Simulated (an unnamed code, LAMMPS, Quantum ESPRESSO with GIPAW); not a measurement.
# Si15H4O28: from melt to NMR spectrum

Aim: build a small model, relax it by DFT, and compute the NMR parameters of every atom, sorted by its surroundings. The system is an amorphous silica with Si-H groups of 47 atoms, Si15H4O28.

## 1. Melt and quench

A disordered network takes many picoseconds of dynamics to form, which is cheap only with a classical potential.

14 SiO2 and 1 SiF4 are placed at random in a cube, melted at 2600 K and cooled at 100 K/ps under a pair potential with partial charges, then annealed from 600 K and put through a short minimisation. The parameters are a working set for making starting structures, not a validated force field for this composition.

The input, glass.data:

```
glass

47 atoms
3 atom types

0 8.9001 xlo xhi
0 8.9001 ylo yhi
0 8.9001 zlo zhi

Masses

1 28.085 # Si
2 18.998 # F
3 15.999 # O

Atoms # charge

1 1 2.4000 6.4681 3.6200 8.2782
2 1 2.4000 1.0949 2.4151 4.2858
3 1 2.4000 4.5404 8.3528 8.5857
4 1 2.4000 0.5554 3.5968 6.8834
5 1 2.4000 5.3040 8.8473 2.2370
6 1 2.4000 8.6364 7.6701 5.3605
7 1 2.4000 4.6987 6.1651 3.8498
8 1 2.4000 1.3450 8.1492 1.3723
9 1 2.4000 3.0064 6.8512 2.3718
10 1 2.4000 2.4095 4.3054 2.3997
11 1 2.4000 7.9071 7.7966 7.6201
12 1 2.4000 4.8088 6.3504 8.1302
13 1 2.4000 6.5750 6.3040 4.7578
14 1 2.4000 2.3399 8.5651 3.0643
15 1 2.4000 1.7119 5.1960 5.2103
16 2 -0.6000 7.4222 6.1635 8.0211
17 2 -0.6000 2.2574 5.5481 0.9092
18 2 -0.6000 7.3935 1.0849 3.3560
19 2 -0.6000 4.1828 4.5941 0.7491
20 3 -1.2000 8.1442 3.0802 0.6983
21 3 -1.2000 8.4911 7.7018 3.0249
22 3 -1.2000 4.4460 2.8327 0.0457
23 3 -1.2000 5.0388 3.3237 3.0436
24 3 -1.2000 4.6760 3.5792 7.3670
[... 20 lines left out ...]
45 3 -1.2000 8.8869 6.7066 0.2307
46 3 -1.2000 2.0224 7.4683 4.9605
47 3 -1.2000 3.1309 0.9355 7.8303
```

The input, in.glass:

```
units metal
atom_style charge
boundary p p p
read_data glass.data
pair_style hybrid/overlay coul/dsf 0.25 8.0 pedone 5.5
pair_coeff * * coul/dsf
pair_coeff 1 1 pedone 0 1 1 20 # Si-Si
pair_coeff 1 2 pedone 0.272443 2.0067 2.02 1 # Si-F
pair_coeff 1 3 pedone 0.340554 2.0067 2.1 1 # Si-O
pair_coeff 2 2 pedone 0.042395 1.379316 3.404836 22 # F-F
pair_coeff 2 3 pedone 0.042395 1.379316 3.51014 22 # F-O
pair_coeff 3 3 pedone 0.042395 1.379316 3.618701 22 # O-O
neigh_modify every 1 delay 0 check yes one 4000
minimize 1e-6 1e-6 300 3000
reset_timestep 0
timestep 0.001
velocity all create 2600 5471 mom yes rot yes
thermo_style custom step temp pe press vol density
thermo 5000
fix 1 all nvt temp 2600 2600 0.1
run 20000
unfix 1
timestep 0.002
thermo 958
dump 1 all custom 2300 quench.dump id type xs ys zs
dump_modify 1 sort id
fix 2 all nvt temp 2600 300 0.1
run 11500
unfix 2
undump 1
thermo 2500
fix 3 all npt temp 600 300 0.1 iso 1.0 1.0 1.0
run 15000
unfix 3
fix 4 all box/relax iso 0.0
minimize 1e-10 1e-8 2000 20000
write_dump all custom final.dump id type xs ys zs modify sort id
```

Run with:

```bash
$ lmp -in in.glass -log none -nocite
```

Numbers of over 12 decimals in the logs are rounded to 6 here.

Output:

```text
LAMMPS
  orthogonal box = (0 0 0) to (8.9001 8.9001 8.9001)
  47 atoms
   Step          Temp          E_pair         E_mol          TotEng         Press
         0   0             -248.86621      0             -248.86621      313442.92
       127   0             -777.46169      0             -777.46169     -28515.52
127 steps with 47 atoms
Minimization stats:
  Stopping criterion = linesearch alpha is zero
  Energy initial, next-to-last, final =
     -248.866211331752  -777.461687667812  -777.461687667812
   Step          Temp          PotEng         Press          Volume        Density
         0   2600          -777.46169     -5093.1816      704.99276      2.2264146
      5000   2774.3032     -767.21329      14315.839      704.99276      2.2264146
     10000   2645.1295     -771.79265      4070.7954      704.99276      2.2264146
     15000   3167.7638     -766.62796     -11444.212      704.99276      2.2264146
     20000   2917.4837     -769.02109     -50021.953      704.99276      2.2264146
20000 steps with 47 atoms
   Step          Temp          PotEng         Press          Volume        Density
     20000   2917.4837     -769.02109     -50021.953      704.99276      2.2264146
     20118   2535.5134     -771.50376     -35368.588      704.99276      2.2264146
     21076   2137.18       -767.86282     -29606.532      704.99276      2.2264146
     22034   2219.7063     -769.64304     -48425.741      704.99276      2.2264146
     22992   2012.8154     -777.20172     -15358.932      704.99276      2.2264146
     23950   1546.3741     -777.00269     -5451.696       704.99276      2.2264146
     24908   1508.2299     -779.31203     -8798.8063      704.99276      2.2264146
     25866   1070.2231     -777.68978     -4724.1661      704.99276      2.2264146
     26824   1110.0831     -779.96308     -4342.8792      704.99276      2.2264146
     27782   986.51857     -782.32817     -12647.84       704.99276      2.2264146
     28740   1083.8014     -782.97546     -12275.177      704.99276      2.2264146
     29698   617.20755     -784.24653     -400.89139      704.99276      2.2264146
     30656   470.17041     -785.03626     -4631.8203      704.99276      2.2264146
     31500   315.23979     -786.20047     -12181.14       704.99276      2.2264146
11500 steps with 47 atoms
   Step          Temp          PotEng         Press          Volume        Density
     31500   315.23979     -786.20047     -12181.14       704.99276      2.2264146
     32500   458.41104     -784.68266      2696.8034      700.52021      2.2406294
     35000   505.40808     -785.02954      7975.4139      677.50801      2.3167345
     37500   538.74732     -785.17349     -5780.3854      704.91095      2.226673
     40000   454.95528     -784.88968      17524.978      688.28131      2.2804718
     42500   490.16589     -786.15548     -5082.3505      696.13908      2.2547307
     45000   307.46064     -785.48432     -16294.897      695.80722      2.2558061
     46500   342.5641      -786.2309      -1679.8859      692.07376      2.2679752
15000 steps with 47 atoms
WARNING: Energy due to 1 extra global DOFs will be included in minimizer energies
   Step          Temp          PotEng         Press          Volume        Density
     46500   342.5641      -786.2309      -1679.8859      692.07376      2.2679752
     46594   342.5641      -787.59119      3325.1563      688.73669      2.2789641
94 steps with 47 atoms
Minimization stats:
  Stopping criterion = energy tolerance
  Energy initial, next-to-last, final =
     -786.230902369401  -787.591185525045  -787.591185583061
```

After the quench: F replaced by H on its Si.

## 2. Relaxing the model

NMR parameters follow bond lengths and angles closely, so the start is relaxed by DFT first. Cell and atoms are free. D3 dispersion is added for the weak contacts.

This step: DFT, PBE-D3(BJ), plane waves, PAW, scalar-relativistic, relaxation; PAW set soft_1 (unnamed code).

The input, input.yaml:

```yaml
crystal:
  lattice:
    - [8.8311597085, 0.0, 0.0]
    - [0.0, 8.8311597085, 0.0]
    - [0.0, 0.0, 8.8311597085]
  atoms:
    - { symbol: Si, position: [0.498302, 0.232156, 0.55297] }
    - { symbol: Si, position: [0.048024, 0.226272, 0.411719] }
    - { symbol: Si, position: [0.583548, 0.023088, 0.816519] }
    - { symbol: Si, position: [0.185773, 0.282064, 0.727097] }
    - { symbol: Si, position: [0.736843, 0.176597, 0.089578] }
    - { symbol: Si, position: [0.908746, 0.675717, 0.432071] }
    - { symbol: Si, position: [0.733908, 0.395445, 0.343444] }
    - { symbol: Si, position: [0.099966, 0.904584, 0.26368] }
    - { symbol: Si, position: [0.408067, 0.722758, 0.245743] }
    - { symbol: Si, position: [0.249476, 0.424384, 0.193033] }
    - { symbol: Si, position: [0.045593, 0.056775, 0.948196] }
    - { symbol: Si, position: [0.381631, 0.768061, 0.891469] }
    - { symbol: Si, position: [0.866998, 0.803168, 0.770696] }
    - { symbol: Si, position: [0.611357, 0.97793, 0.354944] }
    - { symbol: Si, position: [0.085812, 0.577286, 0.913156] }
    - { symbol: H, position: [0.038433, 0.574075, 0.462663] }
    - { symbol: H, position: [0.337575, 0.328888, 0.087179] }
    - { symbol: H, position: [0.461711, 0.658858, 0.792738] }
    - { symbol: H, position: [0.728, 0.966308, 0.474715] }
    - { symbol: O, position: [0.907665, 0.160992, 0.021865] }
    - { symbol: O, position: [0.968127, 0.783792, 0.303839] }
    - { symbol: O, position: [0.706499, 0.335963, 0.17203] }
    - { symbol: O, position: [0.368988, 0.544572, 0.258448] }
    - { symbol: O, position: [0.350125, 0.288217, 0.642113] }
    - { symbol: O, position: [0.704574, 0.883217, 0.797526] }
    - { symbol: O, position: [0.486747, 0.094152, 0.422949] }
    - { symbol: O, position: [0.600235, 0.348906, 0.458184] }
    - { symbol: O, position: [0.890208, 0.737578, 0.600051] }
    - { symbol: O, position: [0.974156, 0.942037, 0.824334] }
    - { symbol: O, position: [0.080338, 0.237589, 0.587372] }
    - { symbol: O, position: [0.585793, 0.142229, 0.683766] }
    - { symbol: O, position: [0.125104, 0.437087, 0.804504] }
    - { symbol: O, position: [0.215161, 0.705608, 0.881969] }
    - { symbol: O, position: [0.173036, 0.311851, 0.304302] }
    - { symbol: O, position: [0.624346, 0.117806, 0.963392] }
    - { symbol: O, position: [0.06298, 0.05209, 0.360443] }
    - { symbol: O, position: [0.425879, 0.929135, 0.830359] }
    - { symbol: O, position: [0.436515, 0.751292, 0.063211] }
    - { symbol: O, position: [0.163697, 0.157495, 0.859019] }
    - { symbol: O, position: [0.131925, 0.515859, 0.085776] }
    - { symbol: O, position: [0.706011, 0.051173, 0.223046] }
    - { symbol: O, position: [0.541266, 0.817038, 0.324636] }
    - { symbol: O, position: [0.782438, 0.566358, 0.37177] }
    - { symbol: O, position: [0.92501, 0.659387, 0.881167] }
    - { symbol: O, position: [0.105496, 0.959435, 0.089763] }
    - { symbol: O, position: [0.254757, 0.812821, 0.295173] }
    - { symbol: O, position: [0.886441, 0.299644, 0.381155] }
  symmetry: { detect: false }
kpoints:
  mp_grid: { grid: [2, 2, 2] }
scf:
  occupations: { method: fermi_dirac, width: 0.05 }
hamiltonian:
  xc: pbe
  dispersion: d3bj
  pseudopotentials: { kind: paw, paw: { folder: soft_1 } }
output:
  forces: true
  stress: true
relax:
  f_tol: 0.04
  max_steps: 150
  escape_saddle: false
  cell: { stress_tol: 0.4, fix: [] }
```

Run with:

```bash
$ dft run input.yaml --threads 5 --pin off --max-ram 12800MiB --backend cpu --events-out ev --progress --plain --runs-dir out
```

Output:

```text
Engine: dft, x86_64-unknown-linux-gnu
Pseudopotentials: kind: paw
Pseudopotential: Si, paw, valence charge 4, recommended cutoff 420 eV (normal), soft_1/Si.paw
Pseudopotential: H, paw, valence charge 1, recommended cutoff 420 eV (normal), soft_1/H.paw
Pseudopotential: O, paw, valence charge 6, recommended cutoff 420 eV (normal), soft_1/O.paw
Functional definition: PBE
  parameter kappa = 0.804
  parameter beta = 0.066725
  exchange = pbe_x(kappa = kappa, mu = beta*pi^2/3)
  correlation = pbe_c(beta = beta)
Crystal: 47 atoms, lattice volume = 688.737 Å³
Basis set: ecut = 420 eV, 13397 PW (Γ), exchange–correlation on 120×120×120 points (8 copies of the dense FFT grid, shifted against one another)
Bands: 163, of which v1, the nominal top of the filled ones, is band 116 counted from 1 (115 counted from 0)
Symmetry: 1 space group operations
k-points: 8
Non-local potential: Si, projectors of the file, l = 0: 2, l = 1: 2, l = 2: 1
Non-local potential: H, projectors of the file, l = 0: 2, l = 1: 1
Non-local potential: O, projectors of the file, l = 0: 2, l = 1: 2, l = 2: 1
PAW form: soft (Blöchl's): semilocal exchange-correlation on the pseudo side does not see the compensation charge
PAW one-centre angular grid: Si, 110 points (default); XC on 64 Gauss nodes
PAW one-centre angular grid: H, 110 points (default); XC on 64 Gauss nodes
PAW one-centre angular grid: O, 110 points (default); XC on 64 Gauss nodes
Initial density: superposition of atomic densities (chi_scale 0.1, normalization cell, long waves kept (reshape's long-wave potential 0.23 eV rms))
Initial wavefunctions: pseudopotential atomic-orbital guess
Functional: x = pbe(κ = 0.804, μ = 0.219515), c = pbe(β = 0.066725)
SCF iter   1: F=—  HF=-25563.456174 eV  |F-HF|=—  |Δ(HF+E_count)|=         —  Δρ=1.22e-1  dr2=9.25e1  ethr=3.10e-3  ⟨swp⟩=6.0  Hψ=5932  notcnv=0  defer=207
preconditioner: auto → Resta (q_TF=auto, 2.276 Å⁻¹)  ε∞=2.5  [insulator: Δε(μ)=7.271 eV  Ē_g=17.566 eV  σ=0.050 eV  W_gap=1.00  n_scr=146 (ndim 8)  ℏωp=21.6 eV  f_vac=0.148  D(μ)=0.00/eV (n_scr^D=0)  ε∞_Penn≈2.5]
SCF iter   2: F=—  HF=-25537.690993 eV  |F-HF|=—  |Δ(HF+E_count)|=    2.58e1  Δρ=4.25e-2  dr2=6.96e0  ethr=3.10e-3  ⟨swp⟩=3.1  Hψ=3196  notcnv=0  defer=335
SCF iter   3: F=—  HF=-25536.423542 eV  |F-HF|=—  |Δ(HF+E_count)|=    1.27e0  Δρ=1.93e-2  dr2=1.93e0  ethr=3.00e-3  ⟨swp⟩=2.5  Hψ=1084  notcnv=0  defer=335
SCF iter   4: F=—  HF=-25536.253836 eV  |F-HF|=—  |Δ(HF+E_count)|=   1.70e-1  Δρ=2.89e-3  dr2=5.03e-2  ethr=8.33e-4  ⟨swp⟩=3.0  Hψ=2046  notcnv=0  defer=335
SCF iter   5: F=—  HF=-25536.274994 eV  |F-HF|=—  |Δ(HF+E_count)|=   2.12e-2  Δρ=2.18e-3  dr2=2.47e-2  ethr=2.17e-5  ⟨swp⟩=2.0  Hψ=1932  notcnv=0  defer=335
SCF iter   6: F=—  HF=-25536.272911 eV  |F-HF|=—  |Δ(HF+E_count)|=   2.08e-3  Δρ=3.53e-4  dr2=8.75e-4  ethr=1.07e-5  ⟨swp⟩=2.0  Hψ=1821  notcnv=0  defer=335
SCF iter   7: F=—  HF=-25536.273153 eV  |F-HF|=—  |Δ(HF+E_count)|=   2.42e-4  Δρ=1.23e-4  dr2=1.10e-4  ethr=3.77e-7  ⟨swp⟩=2.0  Hψ=1705  notcnv=0  defer=335
SCF iter   8: F=—  HF=-25536.273162 eV  |F-HF|=—  |Δ(HF+E_count)|=   8.80e-6  Δρ=8.77e-5  dr2=4.02e-5  ethr=4.75e-8  ⟨swp⟩=2.0  Hψ=1846  notcnv=0  defer=335
SCF iter   9: F=—  HF=-25536.272653 eV  |F-HF|=—  |Δ(HF+E_count)|=   5.09e-4  Δρ=1.75e-5  dr2=2.08e-6  ethr=1.73e-8  ⟨swp⟩=2.0  Hψ=2046  notcnv=0  defer=335
SCF iter  10: F=—  HF=-25536.272653 eV  |F-HF|=—  |Δ(HF+E_count)|=   4.46e-7  Δρ=5.16e-6  dr2=1.79e-7  ethr=8.96e-10  ⟨swp⟩=2.0  Hψ=1672  notcnv=0  defer=335
SCF iter  11: F=-25536.272652 eV  HF=-25536.272653 eV  |F-HF|=4.46e-8  |Δ(HF+E_count)|=   1.83e-9  Δρ=3.61e-6  dr2=6.77e-8  ethr=4.31e-11  ⟨swp⟩=5.0  Hψ=4682  notcnv=0
SCF 1 converged in 11 iterations: F = -25536.272652 eV  dr2 = 6.77e-8
[... from here on, the SCF cycles and remarks between the steps are left out, and one step in 2 is shown ...]
[...]
E_xc         = -2903.903643
  E_vxc        = -3342.669213  (∫ρ·V_xc dr)
  E_paw        = -12262.715071  (= ΣΔE_a)
  E_vpaw       = -1279.156202  (= ΣTr[D̂ρ^β])
  E_aug_tail   = 0.019188  (compensation charges beyond the density's cutoff)
  E_ewald      = -6661.213552
  E_disp       = -5.366407  (pairwise vdW)
  E_smearing   = -0.000000  (= −TS)
  E_closure    = -0.000000  (closes the sum)
  Σ components = -25540.314603   (vs F -25540.314603, Δ=0.00e0)
--- Forces (eV/Å), atoms counted from 1 ---
  atom   1  Si    -0.00027349    -0.00263197     0.00059949
  atom   2  Si    -0.00465604    -0.00133366     0.00561672
  atom   3  Si     0.00235770    -0.00149451    -0.00509362
  atom   4  Si     0.00153094    -0.00340790    -0.00039010
  atom   5  Si     0.00005287    -0.00218248     0.00436120
  atom   6  Si    -0.00541082     0.00242353    -0.00389502
  atom   7  Si     0.00185148     0.00430391    -0.00074579
  atom   8  Si    -0.00030726    -0.00171261     0.00267906
  atom   9  Si     0.00066735     0.00739203    -0.00384806
  atom  10  Si     0.00711375    -0.00425412    -0.00353080
  atom  11  Si    -0.00901337     0.00229234     0.00050618
  atom  12  Si     0.00363570    -0.00131010    -0.00855450
  atom  13  Si    -0.00371073    -0.00484378    -0.00055394
  atom  14  Si    -0.00011535     0.00163994     0.00412049
[...]
atom  43  O      0.00000512    -0.00225576     0.00054614
  atom  44  O      0.00083978    -0.00126713    -0.00063461
  atom  45  O      0.00295099     0.00399020    -0.00198977
  atom  46  O     -0.00011655    -0.00086784     0.00007183
  atom  47  O      0.00178128    -0.00053941     0.00068794
  max |Σ_I F_I| component: 2.53e-6 eV/Å
--- Stress (GPa, compression-positive) ---
        0.056003      -0.002344       0.025335
       -0.002347       0.006650      -0.007560
        0.025342      -0.007566       0.003424
  P = ⅓ Tr σ = 0.0220 GPa (0.220 kbar)
--- Relaxed structure (13 steps of the walk, 13 accepted, 2 SCFs on fresh bases) ---
  F+E_penalty+E_count = -25540.31460293 eV   max|allowed force component| = 9.013e-3 eV/Å   (the final SCF, on the basis selected at the relaxed cell)
  cell:  # Å, volume = 685.3732 Å³
    - [9.153497, 0.077377, 0.476147]
    - [0.077377, 8.752196, -0.098308]
    - [0.476147, -0.098308, 8.581663]
  atoms:
    - { symbol: Si, position: [0.519657, 0.212602, 0.588437] }
    - { symbol: Si, position: [0.049480, 0.230808, 0.406817] }
    - { symbol: Si, position: [0.598531, 0.018090, 0.847370] }
    - { symbol: Si, position: [0.194453, 0.289853, 0.721446] }
    - { symbol: Si, position: [0.720910, 0.153776, 0.121916] }
    - { symbol: Si, position: [0.921123, 0.660958, 0.430535] }
    - { symbol: Si, position: [0.741547, 0.386234, 0.381228] }
    - { symbol: Si, position: [0.082255, 0.908949, 0.239572] }
    - { symbol: Si, position: [0.381921, 0.732800, 0.223135] }
    - { symbol: Si, position: [0.241070, 0.443684, 0.162463] }
    - { symbol: Si, position: [0.023454, 0.064468, 0.930892] }
    - { symbol: Si, position: [0.407762, 0.755661, 0.859271] }
    - { symbol: Si, position: [0.883852, 0.816769, 0.773185] }
    - { symbol: Si, position: [0.598776, 0.941927, 0.383644] }
    - { symbol: Si, position: [0.110735, 0.603798, 0.886978] }
    - { symbol: H, position: [0.045858, 0.558684, 0.452311] }
    - { symbol: H, position: [0.350260, 0.357511, 0.054699] }
    - { symbol: H, position: [0.502127, 0.656581, 0.747933] }
    - { symbol: H, position: [0.681993, 0.883310, 0.505848] }
    - { symbol: O, position: [0.877967, 0.154721, 0.014253] }
    - { symbol: O, position: [0.964787, 0.777423, 0.288884] }
    - { symbol: O, position: [0.701514, 0.321023, 0.210825] }
    - { symbol: O, position: [0.325011, 0.562488, 0.274164] }
    - { symbol: O, position: [0.371856, 0.278831, 0.689073] }
    - { symbol: O, position: [0.720500, 0.878017, 0.846679] }
    - { symbol: O, position: [0.486013, 0.081876, 0.457141] }
    - { symbol: O, position: [0.600299, 0.359759, 0.508218] }
    - { symbol: O, position: [0.877568, 0.754602, 0.595780] }
    - { symbol: O, position: [0.989013, 0.965271, 0.776480] }
    - { symbol: O, position: [0.123299, 0.230820, 0.568482] }
    - { symbol: O, position: [0.630531, 0.134843, 0.703192] }
    - { symbol: O, position: [0.136267, 0.463933, 0.759015] }
    - { symbol: O, position: [0.235444, 0.729602, 0.836666] }
[...]
- { symbol: O, position: [0.779713, 0.567001, 0.378845] }
    - { symbol: O, position: [0.948014, 0.681207, 0.877730] }
    - { symbol: O, position: [0.081348, 0.949392, 0.056717] }
    - { symbol: O, position: [0.248016, 0.855283, 0.262154] }
    - { symbol: O, position: [0.881991, 0.295457, 0.437809] }
[key lines of the parts left out:]
SCF converged after 4 iterations
Free energy (F): -25540.314603 eV
Fermi energy:    3.810819 eV
```

It took 2.6 min on 5 threads; peak memory 2.9 GiB; 12 min of CPU time.

Step by step:

```tsv
step	energy less that of the first step (eV)	largest force component (eV/Å)	pressure (GPa)	volume (Å³)
1	0.0000	3.1417	3.86	688.74
2	-1.6681	2.0944	1.90	695.71
3	-3.2471	0.5067	-0.27	694.59
4	-3.7891	0.3605	0.42	676.37
5	-3.9133	0.2454	-0.15	680.71
6	-3.9512	0.0627	-0.03	681.71
7	-3.9633	0.2230	-0.31	682.10
8	-3.9718	0.0515	-0.01	682.96
9	-3.9758	0.0247	0.00	682.03
10*	-4.0249	0.0247	0.11	682.03
11	-4.0317	0.0256	0.00	685.40
12	-4.0318	0.0827	-0.11	685.97
13	-4.0330	0.0433	0.04	685.67
14	-4.0345	0.0090	0.00	685.37
15*	-4.0420	0.0090	0.02	685.37
```

Relaxation steps marked * repeat the geometry before them on a plane-wave basis chosen anew for their cell, so energy and pressure can jump there.

```tsv
cell as run	before	after	change
a (Å)	8.831	9.166	+3.8 %
b (Å)	8.831	8.753	-0.9 %
c (Å)	8.831	8.595	-2.7 %
α (°)	90.00	91.27	+1.4 %
β (°)	90.00	83.85	-6.8 %
γ (°)	90.00	89.04	-1.1 %
volume (Å³/atom)	14.65	14.58	-0.5 %
```

The atoms that moved most (Å, as changes of fractional coordinates times the final cell):

```tsv
atom	dx	dy	dz	length
H19	-0.413	-0.733	0.253	0.879
H18	0.348	-0.012	-0.365	0.505
O47	-0.014	-0.043	0.484	0.487
O46	-0.074	0.374	-0.291	0.480
O24	0.221	-0.085	0.414	0.477
O29	0.115	0.209	-0.406	0.471
O33	0.166	0.216	-0.381	0.469
O35	-0.276	0.028	0.373	0.465
```

(Continued in part 2 of 3.)

[Banner, clock, file and message-heading lines were taken out of the pw.x and gipaw.x logs.]

[Logs are printed without paths, hosts, clocks, repeated set-up lines and the standing remarks that a program may print on its own settings, such as how far it seeks lower states.]

[Hosts, paths, dates, database ids (printed as entryN), source tags and the programs' standing remarks are cut or masked in the printed files.]

[Where a shifted k mesh is named, it is that of the shielding runs; field gradients and relaxations by the unnamed code can have run on the unshifted mesh.]

[This study's Quantum ESPRESSO runs used a patched development version (8.0dev).]
